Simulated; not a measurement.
# Dielectric response of MgF2 (110) films

How well do thin rutile MgF2 (110) films screen a perpendicular field?

Main program and level: unnamed code; plane-wave DFT, PBEsol, built-in PAW.

## 1. The structure

The cell holds 12 atoms: 8 F and 4 Mg. Cell: a = 3.052 Å, b = 6.541 Å, c = 23.847 Å, α = 90.0°, β = 90.0°, γ = 90.0°. It derives from MgF2 (rutile MgF2). Vacuum lies along c.

## 2. Relaxation, 12 atoms, units 2

The structure is relaxed first, because levels and dipoles at a surface follow the positions of the outer atoms.

File input.yaml:

```yaml
crystal:
  lattice:
    - [3.052, 0.0, 0.0]
    - [0.0, 6.54073773, 0.0]
    - [0.0, 0.0, 23.847419527]
  atoms:
    - { symbol: F, position: [0.0, 0.5, 0.3773993236] }
    - { symbol: Mg, position: [0.0, 0.0, 0.4314313891] }
    - { symbol: Mg, position: [0.5, 0.5, 0.4314313891] }
    - { symbol: F, position: [0.5, 0.803, 0.4314313891] }
    - { symbol: F, position: [0.5, 0.197, 0.4314313891] }
    - { symbol: F, position: [0.0, 0.5, 0.4854634545] }
    - { symbol: F, position: [0.0, 0.0, 0.5145365455] }
    - { symbol: Mg, position: [0.0, 0.5, 0.5685686109] }
    - { symbol: Mg, position: [0.5, 0.0, 0.5685686109] }
    - { symbol: F, position: [0.5, 0.303, 0.5685686109] }
    - { symbol: F, position: [0.5, 0.697, 0.5685686109] }
    - { symbol: F, position: [0.0, 0.0, 0.6226006764] }
kpoints:
  mp_grid: { grid: [8, 4, 1] }
hamiltonian:
  xc: pbesol
scf:
  occupations: { method: fixed }
  convergence: { dr2_threshold: 1.0e-09 }
efield:
  axis: 3
  dipole_correction: true
  ramp_position: 0.97
  ramp_width: 0.06
relax:
  f_tol: 0.003
  max_steps: 100
output:
  eigenvalues: true
  write_potential: true
  write_density: true
  volumetric_format: npy
```

Launch:

```console
dft run input.yaml --threads 4 --pin off --max-ram 12288MiB --backend cpu --events-out ev --progress --plain --runs-dir out
```

Numbers of over 12 decimals in the logs are rounded to 6 here.

Output:

```text
Engine: dft, aarch64-unknown-linux-gnu
Pseudopotentials: kind: paw
Pseudopotential: F, paw, valence charge 7, recommended cutoff 420 eV (normal), F.paw
Pseudopotential: Mg, paw, valence charge 10, recommended cutoff 420 eV (normal), Mg.paw
Functional definition: PBEsol
  exchange = pbesol_x
  correlation = pbesol_c
Crystal: 12 atoms, lattice volume = 476.050 Å³
Basis set: ecut = 420 eV, 9229 PW (Γ), exchange–correlation on 48×90×320 points (8 copies of the dense FFT grid, shifted against one another)
Bands: 60, of which v1, the nominal top of the filled ones, is band 48 counted from 1 (47 counted from 0)
Symmetry: 4 space group operations
k-points: 15 of 32
Non-local potential: F, projectors of the file, l = 0: 2, l = 1: 2, l = 2: 1
Non-local potential: Mg, projectors of the file, l = 0: 3, l = 1: 2, l = 2: 1
PAW form: soft (Blöchl's): semilocal exchange-correlation on the pseudo side does not see the compensation charge
PAW frozen core: F, regenerated for the run's functional, and the local potential with it (the file was generated under x = pbe(κ = 0.804, μ = 0.219515), c = pbe(β = 0.066725))
PAW frozen core: Mg, regenerated for the run's functional, and the local potential with it (the file was generated under x = pbe(κ = 0.804, μ = 0.219515), c = pbe(β = 0.066725))
PAW one-centre angular grid: F, 110 points (default); XC on 64 Gauss nodes
PAW one-centre angular grid: Mg, 110 points (default); XC on 64 Gauss nodes
Initial density: superposition of atomic densities (neutral atoms: chi_scale 0, normalization atom), corrected by the library's trained network
Initial wavefunctions: pseudopotential atomic-orbital guess
Functional: x = pbesol(κ = 0.804, μ = 0.123457), c = pbesol(β = 0.046)
SCF iter   1: F=—  HF=-14069.692577 eV  |F-HF|=—  |Δ(HF+E_count)|=         —  Δρ=7.79e-3  dr2=2.05e-1  ethr=1.77e-3  p=0.000 e·Å  D=6.02e-14 V/Å  ΔV_dip=-0.00 eV  dr2_dipole=2.19e-9  V_vac-E_F(+/−)=7.84/7.84 eV  ⟨swp⟩=6.2  Hψ=3357  notcnv=0  defer=150
efield: sawtooth ramp at fractional position 0.9700 (set: `efield.ramp_position`, or a place that a band, a saddle search or an elastic batch's reference lends), width 0.0600; the density the first Hamiltonian is built on has a dipole p = 0.000 e·Å; the dipole correction subtracts the counter field D = 6.02e-14 V/Å, which shifts the + side's vacuum level by -0.00 eV against the − side's; the planar-averaged density in the ramp window peaks in size at 3.3e-6 e/Å³
preconditioner: auto → Resta (q_TF=auto, 2.089 Å⁻¹)  ε∞=1.7  [insulator: Δε(μ)=4.657 eV  Ē_g=16.805 eV  n_scr=64 (ndim 8)  ℏωp=13.6 eV  f_vac=0.701  ε∞_Penn≈1.7  vacuum switching on, ρ_ref=2.0e-2 e/Å³]
SCF iter   2: F=—  HF=-14069.639643 eV  |F-HF|=—  |Δ(HF+E_count)|=   5.29e-2  Δρ=2.85e-3  dr2=1.90e-2  ethr=2.13e-4  p=-0.000 e·Å  D=-1.25e-5 V/Å  ΔV_dip=0.00 eV  dr2_dipole=1.44e-9  V_vac-E_F(+/−)=8.28/8.28 eV  ⟨swp⟩=2.6  Hψ=1503  notcnv=0  defer=150
density mixer auto → msr1: gapped (density of states about μ 0.00 of a free-electron gas's, 64 screened modes)
SCF iter   3: F=—  HF=-14069.635079 eV  |F-HF|=—  |Δ(HF+E_count)|=   4.56e-3  Δρ=4.92e-4  dr2=1.94e-3  ethr=1.98e-5  p=-0.000 e·Å  D=-4.55e-6 V/Å  ΔV_dip=0.00 eV  dr2_dipole=7.56e-11  V_vac-E_F(+/−)=8.19/8.19 eV  ⟨swp⟩=3.0  Hψ=1262  notcnv=0  defer=150
SCF iter   4: F=—  HF=-14069.635275 eV  |F-HF|=—  |Δ(HF+E_count)|=   1.96e-4  Δρ=3.35e-4  dr2=3.05e-4  ethr=2.03e-6  p=-0.000 e·Å  D=-5.57e-7 V/Å  ΔV_dip=0.00 eV  dr2_dipole=1.18e-11  V_vac-E_F(+/−)=8.24/8.24 eV  ⟨swp⟩=3.3  Hψ=1535  notcnv=0  defer=150
SCF iter   5: F=—  HF=-14069.635292 eV  |F-HF|=—  |Δ(HF+E_count)|=   1.70e-5  Δρ=8.44e-5  dr2=1.60e-5  ethr=3.17e-7  p=0.000 e·Å  D=7.61e-7 V/Å  ΔV_dip=-0.00 eV  dr2_dipole=9.22e-12  V_vac-E_F(+/−)=8.24/8.24 eV  ⟨swp⟩=2.0  Hψ=1232  notcnv=0  defer=150
SCF iter   6: F=—  HF=-14069.635297 eV  |F-HF|=—  |Δ(HF+E_count)|=   5.42e-6  Δρ=2.45e-5  dr2=1.45e-6  ethr=1.66e-8  p=-0.000 e·Å  D=-7.40e-7 V/Å  ΔV_dip=0.00 eV  dr2_dipole=3.77e-12  V_vac-E_F(+/−)=8.24/8.24 eV  ⟨swp⟩=2.8  Hψ=1636  notcnv=0  defer=149
SCF iter   7: F=—  HF=-14069.635303 eV  |F-HF|=—  |Δ(HF+E_count)|=   6.06e-6  Δρ=3.79e-6  dr2=3.47e-8  ethr=1.51e-9  p=0.000 e·Å  D=3.56e-7 V/Å  ΔV_dip=-0.00 eV  dr2_dipole=3.71e-12  V_vac-E_F(+/−)=8.24/8.24 eV  ⟨swp⟩=2.0  Hψ=1379  notcnv=0  defer=148
SCF iter   8: F=—  HF=-14069.635303 eV  |F-HF|=—  |Δ(HF+E_count)|=   1.52e-8  Δρ=1.16e-6  dr2=3.70e-9  ethr=3.61e-11  p=-0.000 e·Å  D=-3.93e-7 V/Å  ΔV_dip=0.00 eV  dr2_dipole=2.61e-12  V_vac-E_F(+/−)=8.24/8.24 eV  ⟨swp⟩=2.1  Hψ=1493  notcnv=0  defer=148
iter 9 did not close the SCF: its close was put off until two iterations running show no level that it waits for move by more than its bar (scf_convergence_deferred on its scf_iter line)
SCF iter   9: F=-14069.635303 eV  HF=-14069.635303 eV  |F-HF|=4.91e-10  |Δ(HF+E_count)|=   1.24e-9  Δρ=5.54e-7  dr2=8.19e-10  ethr=1.04e-12  p=0.000 e·Å  D=1.36e-7 V/Å  ΔV_dip=-0.00 eV  dr2_dipole=7.29e-13  V_vac-E_F(+/−)=8.24/8.24 eV  ⟨swp⟩=23.5  Hψ=7791  notcnv=0
iter 10 did not close the SCF: its close was put off until two iterations running show no level that it waits for move by more than its bar (scf_convergence_deferred on its scf_iter line)
SCF iter  10: F=-14069.635303 eV  HF=-14069.635303 eV  |F-HF|=1.46e-11  |Δ(HF+E_count)|=  9.09e-12  Δρ=8.94e-8  dr2=1.72e-11  ethr=1.00e-12  p=-0.000 e·Å  D=-2.00e-8 V/Å  ΔV_dip=0.00 eV  dr2_dipole=1.27e-15  V_vac-E_F(+/−)=8.24/8.24 eV  ⟨swp⟩=7.1  Hψ=5198  notcnv=0
SCF iter  11: F=-14069.635303 eV  HF=-14069.635303 eV  |F-HF|=7.28e-12  |Δ(HF+E_count)|=  9.09e-12  Δρ=2.82e-8  dr2=2.08e-12  ethr=1.00e-12  p=0.000 e·Å  D=1.26e-8 V/Å  ΔV_dip=-0.00 eV  dr2_dipole=3.80e-15  V_vac-E_F(+/−)=8.24/8.24 eV  ⟨swp⟩=6.0  Hψ=4415  notcnv=0
SCF 1 converged in 11 iterations: F = -14069.635303 eV  dr2 = 2.08e-12
  greatest PAW one-centre occupation: 1.000 electrons in one spin orbital (limit 2), on the Mg atom at site 8 (counted from 0), in its partial waves of l = 0
relax step   1: F+E_penalty+E_count = -14069.63530336 eV  Δ(F+E_penalty+E_count) = +0.000e0 eV  max|allowed force component| = 1.438e0 eV/Å  Δτ_max = 0.0000 Å  (11 SCF iters, accepted)
Initial density: handed on by an earlier stage of this run
Initial wavefunctions: those handed on with the density
iter 1 solved again at ethr=8.96e-5 eV; its pass at ethr=3.10e-3 eV (dr2=8.60e-2 eV) is discarded
[...]
SCF iter   1: F=—  HF=-14070.262131 eV  |F-HF|=—  |Δ(HF+E_count)|=         —  Δρ=7.55e-5  dr2=3.20e-5  ethr=2.73e-7  p=-0.000 e·Å  D=-5.62e-8 V/Å  ΔV_dip=0.00 eV  dr2_dipole=6.46e-15  V_vac-E_F(+/−)=9.15/9.15 eV  ⟨swp⟩=2.0  Hψ=1605  notcnv=0  defer=150
efield: sawtooth ramp at fractional position 0.9700 (set: `efield.ramp_position`, or a place that a band, a saddle search or an elastic batch's reference lends), width 0.0600; the density the first Hamiltonian is built on has a dipole p = -0.000 e·Å; the dipole correction subtracts the counter field D = -5.62e-8 V/Å, which shifts the + side's vacuum level by +0.00 eV against the − side's; the planar-averaged density in the ramp window peaks in size at 6.1e-7 e/Å³
preconditioner: auto → Resta (q_TF=auto, 2.089 Å⁻¹)  ε∞=1.6  [insulator: Δε(μ)=6.065 eV  Ē_g=17.122 eV  n_scr=64 (ndim 8)  ℏωp=13.6 eV  f_vac=0.696  ε∞_Penn≈1.6  vacuum switching on, ρ_ref=2.1e-2 e/Å³]
SCF iter   2: F=—  HF=-14070.262122 eV  |F-HF|=—  |Δ(HF+E_count)|=   8.49e-6  Δρ=4.07e-5  dr2=7.17e-6  ethr=3.33e-8  p=-0.000 e·Å  D=-3.14e-8 V/Å  ΔV_dip=0.00 eV  dr2_dipole=1.67e-16  V_vac-E_F(+/−)=9.15/9.15 eV  ⟨swp⟩=2.1  Hψ=1322  notcnv=0  defer=113  κ⁻¹=1.0e0(r=1)
density mixer auto → broyden: gapped, where msr1 would fit the directions that read negative (density of states about μ 0.00 of a free-electron gas's, 64 screened modes)
SCF iter   3: F=—  HF=-14070.262124 eV  |F-HF|=—  |Δ(HF+E_count)|=   1.78e-6  Δρ=1.31e-5  dr2=4.08e-7  ethr=7.47e-9  p=-0.000 e·Å  D=-2.42e-8 V/Å  ΔV_dip=0.00 eV  dr2_dipole=2.94e-16  V_vac-E_F(+/−)=9.15/9.15 eV  ⟨swp⟩=2.0  Hψ=1225  notcnv=0  defer=103  κ⁻¹=1.2e-1(r=2)
SCF iter   4: F=—  HF=-14070.262124 eV  |F-HF|=—  |Δ(HF+E_count)|=   2.34e-8  Δρ=5.52e-6  dr2=6.97e-8  ethr=4.25e-10  p=-0.000 e·Å  D=-2.96e-8 V/Å  ΔV_dip=0.00 eV  dr2_dipole=4.09e-15  V_vac-E_F(+/−)=9.15/9.15 eV  ⟨swp⟩=2.0  Hψ=1240  notcnv=0  defer=103  κ⁻¹=7.3e-3(r=3)
SCF iter   5: F=—  HF=-14070.262124 eV  |F-HF|=—  |Δ(HF+E_count)|=   2.33e-8  Δρ=9.69e-7  dr2=1.37e-9  ethr=7.26e-11  p=-0.000 e·Å  D=-6.04e-8 V/Å  ΔV_dip=0.00 eV  dr2_dipole=4.97e-14  V_vac-E_F(+/−)=9.15/9.15 eV  ⟨swp⟩=2.0  Hψ=1228  notcnv=0  defer=103  κ⁻¹=2.3e-4(r=4)
iter 6 did not close the SCF: its close was put off until two iterations running show no level that it waits for move by more than its bar (scf_convergence_deferred on its scf_iter line)
SCF iter   6: F=-14070.262124 eV  HF=-14070.262124 eV  |F-HF|=1.87e-10  |Δ(HF+E_count)|=   1.36e-9  Δρ=3.81e-7  dr2=2.59e-10  ethr=1.04e-12  p=0.000 e·Å  D=1.10e-8 V/Å  ΔV_dip=-0.00 eV  dr2_dipole=2.02e-15  V_vac-E_F(+/−)=9.15/9.15 eV  ⟨swp⟩=14.1  Hψ=5870  notcnv=0  κ⁻¹=3.9e-5(r=5)
iter 7 did not close the SCF: its close was put off until two iterations running show no level that it waits for move by more than its bar (scf_convergence_deferred on its scf_iter line)
SCF iter   7: F=-14070.262124 eV  HF=-14070.262124 eV  |F-HF|=7.28e-11  |Δ(HF+E_count)|=  2.55e-10  Δρ=7.15e-8  dr2=1.16e-11  ethr=1.00e-12  p=0.000 e·Å  D=3.97e-8 V/Å  ΔV_dip=-0.00 eV  dr2_dipole=3.75e-16  V_vac-E_F(+/−)=9.15/9.15 eV  ⟨swp⟩=7.0  Hψ=4992  notcnv=0  κ⁻¹=2.3e-6(r=6)
SCF iter   8: F=-14070.262124 eV  HF=-14070.262124 eV  |F-HF|=1.46e-11  |Δ(HF+E_count)|=  1.27e-11  Δρ=2.52e-8  dr2=1.14e-12  ethr=1.00e-12  p=0.000 e·Å  D=3.50e-8 V/Å  ΔV_dip=-0.00 eV  dr2_dipole=5.89e-17  V_vac-E_F(+/−)=9.15/9.15 eV  ⟨swp⟩=6.0  Hψ=4316  notcnv=0
SCF 6 converged in 8 iterations: F = -14070.262124 eV  dr2 = 1.14e-12
relax step   6: F+E_penalty+E_count = -14070.26212388 eV  Δ(F+E_penalty+E_count) = -3.259e-5 eV  max|allowed force component| = 4.062e-4 eV/Å  Δτ_max = 0.0020 Å  (8 SCF iters, accepted)
WARN: The output density's exchange-correlation potential varies sharply where the density is thin. Do not read a vacuum level from v_tot or v_xc, or from such a field of the output density. On a cell that repeats whose density bears no net charge and no dipole along the vacuum's axis use v_es (v_loc + v_h of the components); under efield.dipole_correction with no amplitude use v_es + v_field, which holds any externa [...]
SCF converged after 8 iterations
Stability not checked: this state was not tested for a lower state beside it, because the mixer in use, unlike msr1, does not test its closes by its own steps (another_mixer; see scf.mixing.algorithm and scf.lower_state_search)
Free energy (F): -14070.262124 eV
Harris-Foulkes:  -14070.262124 eV  (|F-HF|=1.46e-11)
Internal energy: -14070.262124 eV  (E = F + TS)
E sigma→0 (E₀):  -14070.262124 eV
Fermi energy:    -5.777727 eV
Dipole field:    D = 0.000000 V/Å  (p = 0.000000 e·Å, saw-weighted, corrected)
Work function:   Φ+ = 9.1484 eV   Φ− = 9.1484 eV
Levels:          The Fermi level and band energies are counted from a zero that moves with the ramp; work functions are not
--- Per-component energies (eV) ---
  E_band       = -2453.085570
  E_kinetic    = 1965.037836
  E_local      = -98690.196833  (includes V_loc(G=0)·N_el)
  E_nonlocal   = 973.066017
  E_hartree    = 47449.123720
  E_xc         = -748.021445
  E_vxc        = -965.578683  (∫ρ·V_xc dr)
  E_paw        = -2675.105117  (= ΣΔE_a)
  E_vpaw       = -633.677708  (= ΣTr[D̂ρ^β])
  E_aug_tail   = 0.016356  (compensation charges beyond the density's cutoff)
  E_efield     = 0.000000  (sawtooth field / dipole correction)
  E_vefield    = -0.000000  (∫n·V_field dr)
  E_ewald      = 37655.242352
  E_core_change = 0.574990  (= ΣΔE_core)
  E_smearing   = -0.000000  (= −TS)
  E_closure    = 0.000000  (closes the sum)
  Σ components = -14070.262124   (vs F -14070.262124, Δ=0.00e0)
--- Forces (eV/Å), atoms counted from 1 ---
  atom   1  F      0.00000000    -0.00000000    -0.00040624
  atom   2  Mg    -0.00000000     0.00000000     0.00039937
  atom   3  Mg    -0.00000000    -0.00000000     0.00037527
  atom   4  F     -0.00000000    -0.00032636    -0.00019094
  atom   5  F      0.00000000     0.00032636    -0.00019094
  atom   6  F      0.00000000    -0.00000000    -0.00016727
  atom   7  F     -0.00000000     0.00000000     0.00016822
  atom   8  Mg     0.00000000    -0.00000000    -0.00040032
  atom   9  Mg     0.00000000    -0.00000000    -0.00037586
  atom  10  F     -0.00000000    -0.00032640     0.00019124
  atom  11  F      0.00000000     0.00032640     0.00019124
  atom  12  F     -0.00000000    -0.00000000     0.00040622
  max |Σ_I F_I| component: 7.33e-9 eV/Å
--- Band table (eV; the first three rows and the last of 15) ---
  k-point 0: bands = [... 44 lower, -6.1444, -6.0628, -5.8497, -5.8162, 0.2905, 1.3011, 2.8161, 3.4771, ... 8 higher]
  k-point 1: bands = [... 44 lower, -6.1320, -6.0647, -5.8791, -5.8546, 0.6253, 1.4872, 2.9392, 3.0561, ... 8 higher]
  k-point 2: bands = [... 44 lower, -6.0912, -6.0912, -5.9008, -5.9008, 1.3935, 1.3935, 2.6007, 2.6007, ... 8 higher]
  k-point 14: bands = [... 44 lower, -5.9458, -5.9458, -5.7989, -5.7989, 4.4978, 4.4978, 5.4500, 5.4500, ... 8 higher]
--- Relaxed structure (6 steps of the walk, 6 accepted, 0 SCFs on fresh bases) ---
  F+E_penalty+E_count = -14070.26212388 eV   max|allowed force component| = 4.062e-4 eV/Å
  atoms:
    - { symbol: F, position: [2.4627231882889192e-18, 0.5, 0.371722] }
    - { symbol: Mg, position: [-3.955621394972082e-18, 0, 0.440551] }
    - { symbol: Mg, position: [0.500000, 0.5, 0.418558] }
    - { symbol: F, position: [0.500000, 0.811294, 0.427979] }
    - { symbol: F, position: [0.500000, 0.188706, 0.427979] }
    - { symbol: F, position: [2.7072109701584494e-18, 0.5, 0.479222] }
    - { symbol: F, position: [-2.7072105127171354e-18, 0, 0.520778] }
    - { symbol: Mg, position: [3.9556208879452186e-18, 0.5, 0.559449] }
    - { symbol: Mg, position: [0.500000, 0, 0.581442] }
    - { symbol: F, position: [0.500000, 0.311294, 0.572021] }
    - { symbol: F, position: [0.500000, 0.688706, 0.572021] }
    - { symbol: F, position: [-2.4627237557335993e-18, 0, 0.628278] }
```

It took 74 s on 4 threads of Arm Neoverse V1, shared host; peak memory 1 GiB; 4.8 min of CPU time.

The steps of the relaxation:

| step | energy less that of the first step (eV) | largest force component (eV/Å) |
| --- | --- | --- |
| 1 | 0.0000 | 1.4380 |
| 2 | -0.3077 | 1.3327 |
| 3 | -0.6060 | 0.3432 |
| 4 | -0.6262 | 0.0272 |
| 5 | -0.6268 | 0.0145 |
| 6 | -0.6268 | 0.0004 |

The run keeps the 4 symmetry operations that it works with, so distortions that break them were not tested.

The atoms that moved most (Å):

```
atom     dx     dy      dz  length
 Mg9  0.000  0.000   0.307   0.307
 Mg3  0.000  0.000  -0.307   0.307
 Mg2  0.000  0.000   0.217   0.217
 Mg8  0.000  0.000  -0.217   0.217
  F6  0.000  0.000  -0.149   0.149
  F7  0.000  0.000   0.149   0.149
 F12  0.000  0.000   0.135   0.135
  F1  0.000  0.000  -0.135   0.135
```

This step gave:

```
gap on the k-mesh             : 6.068 eV
dipole along the normal       : 7.44e-8 e·Å
ionisation energy, upper face : 9.148 eV
electron affinity, upper face : 3.080 eV
```

Running mean over 3.27 Å of the planar mean; the ramp of the sawtooth is left out. The electron's electrostatic potential energy less the highest filled level by z:

```
z (Å)  electron's electrostatic potential energy less the highest filled level (eV)
  3.0                                                                          9.15
  3.5                                                                          9.15
  4.0                                                                          9.15
  4.5                                                                          9.15
  5.0                                                                          9.15
  5.5                                                                          9.15
  6.0                                                                          9.14
  6.5                                                                          9.10
  7.0                                                                          8.79
  7.5                                                                          8.04
  8.0                                                                          7.02
  8.5                                                                          4.79
  9.0                                                                          2.16
  9.5                                                                         0.677
 10.0                                                                        -0.192
 10.5                                                                        -0.377
 11.0                                                                        -0.461
 11.5                                                                        -0.355
 12.0                                                                        -0.176
 12.5                                                                        -0.459
 13.0                                                                        -0.420
 13.5                                                                        -0.366
 14.0                                                                       0.00816
 14.5                                                                          1.04
 15.0                                                                          2.87
 15.5                                                                          5.61
 16.0                                                                          7.40
 16.5                                                                          8.30
 17.0                                                                          8.94
 17.5                                                                          9.12
 18.0                                                                          9.14
 18.5                                                                          9.15
 19.0                                                                          9.15
 19.5                                                                          9.15
 20.0                                                                          9.15
 20.5                                                                          9.15
```

The relaxation took 6 steps and lowered the energy by 0.63 eV; the largest force on the free atoms ends at 4.1e-4 eV/Å.

The gap is 6.07 eV, with the valence edge 9.15 eV and the conduction edge 3.08 eV under the upper vacuum level.

(Part 1 of 5 ends here.)

[Logs are printed without paths, hosts, clocks, repeated set-up lines and the standing remarks that a program may print on its own settings, such as how far it seeks lower states.]

[Hosts, paths, dates, database ids (printed as entryN), source tags and the programs' standing remarks are cut or masked in the printed files.]

[Maps of the electrostatic potential energy from the program leave out the sawtooth potential of an applied field or a dipole correction, so their vacuum need not be flat; planar profiles and work functions include it.]
